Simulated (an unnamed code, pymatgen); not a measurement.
## Indexing a powder pattern

A single-phase powder gives the lines below with X-rays of λ = 0.7749 Å. It contains Zn, S and Mg. Its calculated density is 3.45 g/cm³.

Calculated pattern (pymatgen): kinematic powder X-ray diffraction, neutral independent atoms without anomalous dispersion, Lorentz-polarisation factor of an unpolarised beam without monochromator, isotropic B of 1.24 Å² (Zn), 1.24 Å² (S) and 1.35 Å² (Mg). In this Laue class inequivalent planes fall at the same angle; a line is named by one strong member, which may differ between radiations. Listed are lines of intensity 1 or more between 0° and 35°.

```csv
2θ (°),d (Å),I
5.006,8.8720,28.5
10.021,4.4360,6.6
14.159,3.1436,7.2
15.027,2.9631,6.7
17.377,2.5649,100.0
20.725,2.1540,5.2
24.652,1.8150,31.6
24.689,1.8123,33.0
25.171,1.7781,3.1
26.671,1.6798,2.6
28.995,1.5477,1.0
29.042,1.5452,1.8
30.320,1.4816,15.6
30.381,1.4787,4.8
32.419,1.3879,1.1
33.664,1.3380,1.0
```

Q: What are the crystal system, the lattice parameters and the possible space groups?

A cell with hexagonal axes accounts for every line: 1/d² = 4(h² + hk + k²)/(3a²) + l²/c². Least squares over the listed lines gives 4/(3a²) = 0.101190 and 1/c² = 0.012705 Å⁻².

```
2θ (°)  1/d² obs  hkl  1/d² calc
 5.006   0.01270  001    0.01270
10.021   0.05081  002    0.05082
14.159   0.10119  100    0.10119
15.027   0.11390  011    0.11389
17.377   0.15201  012    0.15201
20.725   0.21553  013    0.21553
24.652   0.30357  110    0.30357
24.689   0.30447  104    0.30446
25.171   0.31628  111    0.31628
26.671   0.35439  112    0.35439
28.995   0.41747  201    0.41747
29.042   0.41879  105    0.41880
30.320   0.45558  202    0.45558
30.381   0.45737  006    0.45736
32.419   0.51909  203    0.51910
33.664   0.55855  106    0.55855
```

Cell: a = 3.6299 Å, c = 8.8720 Å; volume 101.2 Å³.

In the true structure no condition holds for general hkl: the lattice is primitive. The space group sets no further condition on zones or rows. Absences alone leave P3, P-3, P312, P321, P3m1, P31m, P-31m, P-3m1, P6, P-6, P6/m, P622, P6mm, P-6m2, P-62m and P6/mmm; intensities must choose among them.

The cell's mass is ρV/1.6605 = 210 u, which 1 × Mg2ZnS3 (210.21 u each) matches.

The pattern was computed from this structure, Mg₂ZnS₃, P-3m1 (no. 164):

| site | atom | x | y | z |
| --- | --- | --- | --- | --- |
| 1a | Zn | 0 | 0 | 0 |
| 1b | S | 0 | 0 | 1/2 |
| 2d | S | 2/3 | 1/3 | 0.8409 |
| 2d | Mg | 2/3 | 1/3 | 0.3308 |

A made-up structure: cell and coordinates come from a PBEsol relaxation of a made-up starting structure.

Measured cost of the runs behind these results (Mg2ZnS3), all on 4 threads of Arm Neoverse V2, shared host:

| program | run | level | atoms | k-mesh | cutoff | wall time |
| --- | --- | --- | --- | --- | --- | --- |
| pymatgen | X-ray powder pattern | – | – | – | – | 1.2 s |
| unnamed code | cell relaxation | PBEsol | 6 | 8×8×3 | 420 eV | 5.6 s |

[Logs are printed without paths, hosts, clocks, repeated set-up lines and the standing remarks that a program may print on its own settings, such as how far it seeks lower states.]

[A formula made up here can match a known compound.]
